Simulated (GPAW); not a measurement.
# Screening of a field by CrCl3 monolayer, part 2 of 2

How does CrCl3 monolayer screen a perpendicular field?

GPAW 26.7.0; GPAW, PAW setups; layer in a repeated cell with vacuum, relaxation of atoms and in-plane cell (the session's first sound run).

So far, dipole along the normal (e·Å): step 2 (relaxation) -3.4e-4; step 3 (plane waves, PBE) 0.00153; step 4 (In a field) -0.142; step 5 (field on) -0.0712.

## (6) Field on

Level of this step: GPAW, PAW setups; slab in vacuum (GPAW).

run.py reads:

```python
import json
import numpy as np
from ase import Atoms
from gpaw import GPAW, PW
from gpaw.external import ConstantElectricField

slab = Atoms(
    ['Cl', 'Cl', 'Cl', 'Cr', 'Cr', 'Cl', 'Cl', 'Cl'],
    positions=[
        [3.87510, 0.00000, 7.00000],
        [-1.93755, 3.35594, 7.00000],
        [1.08751, 1.88364, 7.00000],
        [0.00000, 3.49304, 8.33952],
        [3.02507, 1.74652, 8.33952],
        [2.17503, 0.00000, 9.67905],
        [-1.08751, 1.88364, 9.67905],
        [1.93755, 3.35594, 9.67905]],
    cell=[[6.05013, 0.0, 0.0], [-3.02507, 5.23957, 0.0], [0.0, 0.0, 16.679]],
    pbc=[True, True, False],
    magmoms=[0.0, 0.0, 0.0, 3.0, 3.0, 0.0, 0.0, 0.0])

slab.calc = GPAW(mode=PW(400), xc='PBE', kpts={'size': (6, 6, 1), 'gamma': True},
                 occupations={'name': 'fermi-dirac', 'width': 0.05}, nbands='160%',
                 convergence={'density': 1e-05}, maxiter=200,
                 poissonsolver={'dipolelayer': 'xy'},
                 external=ConstantElectricField(-0.05, [0, 0, 1]),
                 symmetry={'tolerance': 1e-3}, txt='slab.txt')
result = {}
energy = slab.get_potential_energy()
fermi = slab.calc.get_fermi_level()
v = slab.calc.get_electrostatic_potential().mean((0, 1)) - fermi
n = slab.calc.get_pseudo_density().mean((0, 1))
L = slab.cell[2, 2]
z = np.arange(len(v)) * L / len(v)
low, high = slab.positions[:, 2].min(), slab.positions[:, 2].max()
below, above = np.interp([low - 4.8, high + 4.8], z, v)
slopes = [np.interp(x, z, np.gradient(v, z)) for x in (low - 4.8, high + 4.8)]
eps = np.array([[slab.calc.get_eigenvalues(k, s) for k in range(len(slab.calc.get_ibz_k_points()))]
                for s in range(slab.calc.get_number_of_spins())]) - fermi
top, bottom = eps[eps < 0].max(), eps[eps > 0].min()
dipole = slab.get_dipole_moment()[2]
print(f'energy {energy:.4f} eV, Fermi level {fermi:.4f} eV, dipole {dipole:.5f} e A')
print(f'potential 4.8 A off the faces, from the Fermi level: lower {below:.4f} eV, upper {above:.4f} eV')
print(f'slope of the potential there: lower {slopes[0]:.5f}, upper {slopes[1]:.5f} eV/A')
print(f'nearest levels on the mesh: {top:.4f} and {bottom:.4f} eV')
print('magnetic moment', round(slab.get_magnetic_moment(), 3))
result.update(energy=energy, fermi=fermi, dipole=dipole, below=below, above=above, slopes=slopes, edges=[top, bottom],
              z=z.tolist(), v=v.tolist(), n=n.tolist(), positions=slab.positions.tolist(),
              forces=slab.get_forces(apply_constraint=False).tolist(), moments=slab.get_magnetic_moments().tolist())
json.dump(result, open('result.json', 'w'))
```

The run is started by

```sh
$ OMP_NUM_THREADS=1 OPENBLAS_NUM_THREADS=1 python run.py
```

Output:

```text
energy -38.5806 eV, Fermi level -2.8222 eV, dipole -0.03561 e A
potential 4.8 A off the faces, from the Fermi level: lower 5.8157 eV, upper 6.0191 eV
slope of the potential there: lower -0.00010, upper 0.00003 eV/A
nearest levels on the mesh: -0.8464 and 0.9051 eV
magnetic moment 6.0
```

Run time: 8.6 min. Hardware: 1 thread of Arm Neoverse V2, shared host; peak memory 0.63 GiB.

Table of electrostatic potential energy of an electron (without an applied field's), less the Fermi level, planar mean by z:

z (Å), electrostatic potential energy of an electron (without an applied field's), less the Fermi level, planar mean (eV) and a bar from the least value:
```
      0.0        5.9 ##############################
      0.5        5.8 ##############################
      1.0        5.8 ##############################
      1.5        5.8 ##############################
      2.0        5.8 ##############################
      2.5        5.8 ##############################
      3.0        5.8 ##############################
      3.5        5.8 ##############################
      4.0        5.8 ##############################
      4.5        5.8 ##############################
      5.0        5.8 ##############################
      5.5        5.6 #############################
      6.0        4.4 ############################
      6.5       -1.8 ##################
      7.0      -14.4 
      7.5       -4.3 ###############
      8.0       -3.9 ###############
      8.5       -5.3 #############
      9.0       -2.6 #################
      9.5      -12.0 ####
     10.0       -6.7 ###########
     10.5        3.3 ##########################
     11.0        5.5 #############################
     11.5        5.9 ##############################
     12.0        6.0 ##############################
     12.5        6.0 ##############################
     13.0        6.0 ##############################
     13.5        6.0 ##############################
     14.0        6.0 ##############################
     14.5        6.0 ##############################
     15.0        6.0 ##############################
     15.5        6.0 ##############################
     16.0        6.0 ##############################
     16.5        6.0 ##############################
```

## (7) Field on

run.py, as its differences from that of step 6:

```diff
@@ -25,3 +25,3 @@
                  poissonsolver={'dipolelayer': 'xy'},
-                 external=ConstantElectricField(-0.05, [0, 0, 1]),
+                 external=ConstantElectricField(0.05, [0, 0, 1]),
                  symmetry={'tolerance': 1e-3}, txt='slab.txt')
```

Output:

```text
energy -38.5806 eV, Fermi level -2.8222 eV, dipole 0.03560 e A
potential 4.8 A off the faces, from the Fermi level: lower 6.0190 eV, upper 5.8157 eV
slope of the potential there: lower -0.00003, upper 0.00010 eV/A
nearest levels on the mesh: -0.8464 and 0.9050 eV
magnetic moment 6.0
```

The job ended after 8.6 min (1 thread; peak memory 0.67 GiB).

Electrostatic potential energy of an electron (without an applied field's), less the Fermi level, planar mean against z:

| z (Å) | electrostatic potential energy of an electron (without an applied field's), less the Fermi level, planar mean (eV) |
| --- | --- |
| 0.0 | 5.92 |
| 0.5 | 6.02 |
| 1.0 | 6.02 |
| 1.5 | 6.02 |
| 2.0 | 6.02 |
| 2.5 | 6.02 |
| 3.0 | 6.02 |
| 3.5 | 6.02 |
| 4.0 | 6.02 |
| 4.5 | 6.01 |
| 5.0 | 5.97 |
| 5.5 | 5.75 |
| 6.0 | 4.56 |
| 6.5 | -1.66 |
| 7.0 | -14.3 |
| 7.5 | -4.24 |
| 8.0 | -3.85 |
| 8.5 | -5.35 |
| 9.0 | -2.64 |
| 9.5 | -12.1 |
| 10.0 | -6.85 |
| 10.5 | 3.16 |
| 11.0 | 5.34 |
| 11.5 | 5.73 |
| 12.0 | 5.80 |
| 12.5 | 5.81 |
| 13.0 | 5.82 |
| 13.5 | 5.82 |
| 14.0 | 5.82 |
| 14.5 | 5.82 |
| 15.0 | 5.82 |
| 15.5 | 5.82 |
| 16.0 | 5.82 |
| 16.5 | 5.87 |

## (8) In a field

run.py, as its differences from that of step 7:

```diff
@@ -25,3 +25,3 @@
                  poissonsolver={'dipolelayer': 'xy'},
-                 external=ConstantElectricField(0.05, [0, 0, 1]),
+                 external=ConstantElectricField(0.1, [0, 0, 1]),
                  symmetry={'tolerance': 1e-3}, txt='slab.txt')
```

Output:

```text
energy -38.5833 eV, Fermi level -2.8222 eV, dipole 0.07120 e A
potential 4.8 A off the faces, from the Fermi level: lower 6.1208 eV, upper 5.7141 eV
slope of the potential there: lower -0.00000, upper 0.00013 eV/A
nearest levels on the mesh: -0.8465 and 0.9048 eV
magnetic moment 6.0
```

Wall time 8.7 min (1 thread); peak memory 0.62 GiB.

The electrostatic potential energy of an electron (without an applied field's), less the Fermi level, planar mean by z:

| z (Å) | electrostatic potential energy of an electron (without an applied field's), less the Fermi level, planar mean (eV) |
| --- | --- |
| 0.0 | 5.92 |
| 0.5 | 6.12 |
| 1.0 | 6.12 |
| 1.5 | 6.12 |
| 2.0 | 6.12 |
| 2.5 | 6.12 |
| 3.0 | 6.12 |
| 3.5 | 6.12 |
| 4.0 | 6.12 |
| 4.5 | 6.11 |
| 5.0 | 6.07 |
| 5.5 | 5.85 |
| 6.0 | 4.65 |
| 6.5 | -1.58 |
| 7.0 | -14.2 |
| 7.5 | -4.21 |
| 8.0 | -3.83 |
| 8.5 | -5.36 |
| 9.0 | -2.67 |
| 9.5 | -12.1 |
| 10.0 | -6.92 |
| 10.5 | 3.07 |
| 11.0 | 5.24 |
| 11.5 | 5.63 |
| 12.0 | 5.70 |
| 12.5 | 5.71 |
| 13.0 | 5.71 |
| 13.5 | 5.71 |
| 14.0 | 5.71 |
| 14.5 | 5.71 |
| 15.0 | 5.71 |
| 15.5 | 5.71 |
| 16.0 | 5.71 |
| 16.5 | 5.81 |

The dipole is now 0.0712 e Å, against 0.0015 in the run without a field.

## (9) Field on

run.py, as its differences from that of step 8:

```diff
@@ -25,3 +25,3 @@
                  poissonsolver={'dipolelayer': 'xy'},
-                 external=ConstantElectricField(0.1, [0, 0, 1]),
+                 external=ConstantElectricField(0.2, [0, 0, 1]),
                  symmetry={'tolerance': 1e-3}, txt='slab.txt')
```

Output:

```text
energy -38.5940 eV, Fermi level -2.8227 eV, dipole 0.14241 e A
potential 4.8 A off the faces, from the Fermi level: lower 6.3251 eV, upper 5.5117 eV
slope of the potential there: lower 0.00006, upper 0.00019 eV/A
nearest levels on the mesh: -0.8462 and 0.9047 eV
magnetic moment 6.0
```

Wall time 8.7 min (1 thread); peak memory 0.64 GiB.

The dipole is now 0.142 e Å, against 0.0015 in the run without a field.

## (10) Field on

run.py, as its differences from that of step 9:

```diff
@@ -25,3 +25,3 @@
                  poissonsolver={'dipolelayer': 'xy'},
-                 external=ConstantElectricField(0.2, [0, 0, 1]),
+                 external=ConstantElectricField(0.3, [0, 0, 1]),
                  symmetry={'tolerance': 1e-3}, txt='slab.txt')
```

Output:

```text
energy -38.6118 eV, Fermi level -2.8237 eV, dipole 0.21367 e A
potential 4.8 A off the faces, from the Fermi level: lower 6.5302 eV, upper 5.3098 eV
slope of the potential there: lower 0.00011, upper 0.00025 eV/A
nearest levels on the mesh: -0.8459 and 0.9045 eV
magnetic moment 6.0
```

Wall time 8.7 min (1 thread); peak memory 0.65 GiB.

The dipole is now 0.214 e Å, against 0.0015 in the run without a field.

## (11) The series

The members are put on one axis.

This step: induced dipole against applied field (GPAW 26.7.0).

Table of dipole along the normal by field:

| field (V/Å) | dipole along the normal (e·Å) |
| --- | --- |
| -0.200 | -0.142 |
| -0.100 | -0.0712 |
| -0.050 | -0.0356 |
| 0.000 | 0.00153 |
| 0.050 | 0.0356 |
| 0.100 | 0.0712 |
| 0.200 | 0.142 |
| 0.300 | 0.214 |

## (12) A changed run

One more run, with changed settings.

This step: GPAW, PAW setups; slab in vacuum (GPAW 26.7.0).

run.py, as its differences from that of step 10:

```diff
@@ -4,3 +4,2 @@
 from gpaw import GPAW, PW
-from gpaw.external import ConstantElectricField
 
@@ -21,7 +20,6 @@
 
-slab.calc = GPAW(mode=PW(400), xc='PBE', kpts={'size': (6, 6, 1), 'gamma': True},
+slab.calc = GPAW(mode=PW(400), xc='PBE', kpts={'size': (1, 1, 1), 'gamma': True},
                  occupations={'name': 'fermi-dirac', 'width': 0.05}, nbands='160%',
-                 convergence={'density': 1e-05}, maxiter=200,
+                 convergence={'density': 1e-05}, maxiter=75,
                  poissonsolver={'dipolelayer': 'xy'},
-                 external=ConstantElectricField(0.3, [0, 0, 1]),
                  symmetry={'tolerance': 1e-3}, txt='slab.txt')
```

Output:

```text
energy -38.6531 eV, Fermi level -2.8799 eV, dipole 0.00153 e A
potential 4.8 A off the faces, from the Fermi level: lower 5.9835 eV, upper 5.9760 eV
slope of the potential there: lower -0.00007, upper 0.00007 eV/A
nearest levels on the mesh: -1.0056 and 1.0042 eV
magnetic moment 6.0
```

It took 20 s on 1 thread; peak memory 0.3 GiB.

The run finished. A setting was moved off its sound value on purpose, so it serves as a test and not as the result.

The fault put into the input: one k-point (kpts = [1, 1]).

The two runs compared:

| quantity | this run | sound run | difference |
| --- | --- | --- | --- |
| upper work function (eV) | 5.9760 | 5.9139 | 0.0621 |
| lower work function (eV) | 5.9835 | 5.9214 | 0.0621 |
| upper ionisation energy (eV) | 6.9816 | 6.7614 | 0.220 |
| sum of the site moments (μB) | 5.4523 | 5.4403 | 0.0120 |

The two runs differ clearly in the upper ionisation energy: 6.98 eV against 6.76 eV.

## (13) Results

```json
{
 "work function, upper and lower face (Fermi level placed in the gap by the smearing)": "5.914 and 5.921 eV",
 "ionisation energy from the upper face (highest filled level on the mesh)": "6.76 eV",
 "electron affinity from the upper face (lowest empty Kohn-Sham level on the mesh)": "5.01 eV",
 "dipole along the normal": "0.00153 e Å",
 "induced dipole per field": "0.712 e Å per V/Å",
 "out-of-plane polarisability per area, α/(ε0 A)": "4.07 Å"
}
```

What this shows: The field induces 0.712 e Å per V/Å, a polarisable thickness α/(ε0 A) of 4.07 Å beside 2.68 Å between the outermost nuclei. A perfect conductor would give the distance between its two image planes; a dielectric of thickness t gives t(1 - 1/ε). The levels nearest the Fermi level on the mesh lie 1.75 eV apart, so the slab is gapped there: the smearing puts the Fermi level inside the gap, and from either face the ionisation energy is the work function plus 0.85 eV. Both are Kohn-Sham levels on the mesh, and semilocal gaps are too small, so the affinity tends to come out too large and the ionisation energy too small. The induced dipole is linear in the field over this range. The small printed dipole stands for a step of -8.7 meV from the lower to the upper face, and the probes find -7.5 meV; values this small are near the numerical noise of both. One magnetic start was tried; another order may lie lower. The layer's cell and atoms come from the relaxation; spin-orbit coupling and temperature are left out.

[Logs are printed without paths, hosts, clocks, repeated set-up lines and the standing remarks that a program may print on its own settings, such as how far it seeks lower states.]

[Hosts, paths, dates, database ids (printed as entryN), source tags and the programs' standing remarks are cut or masked in the printed files.]
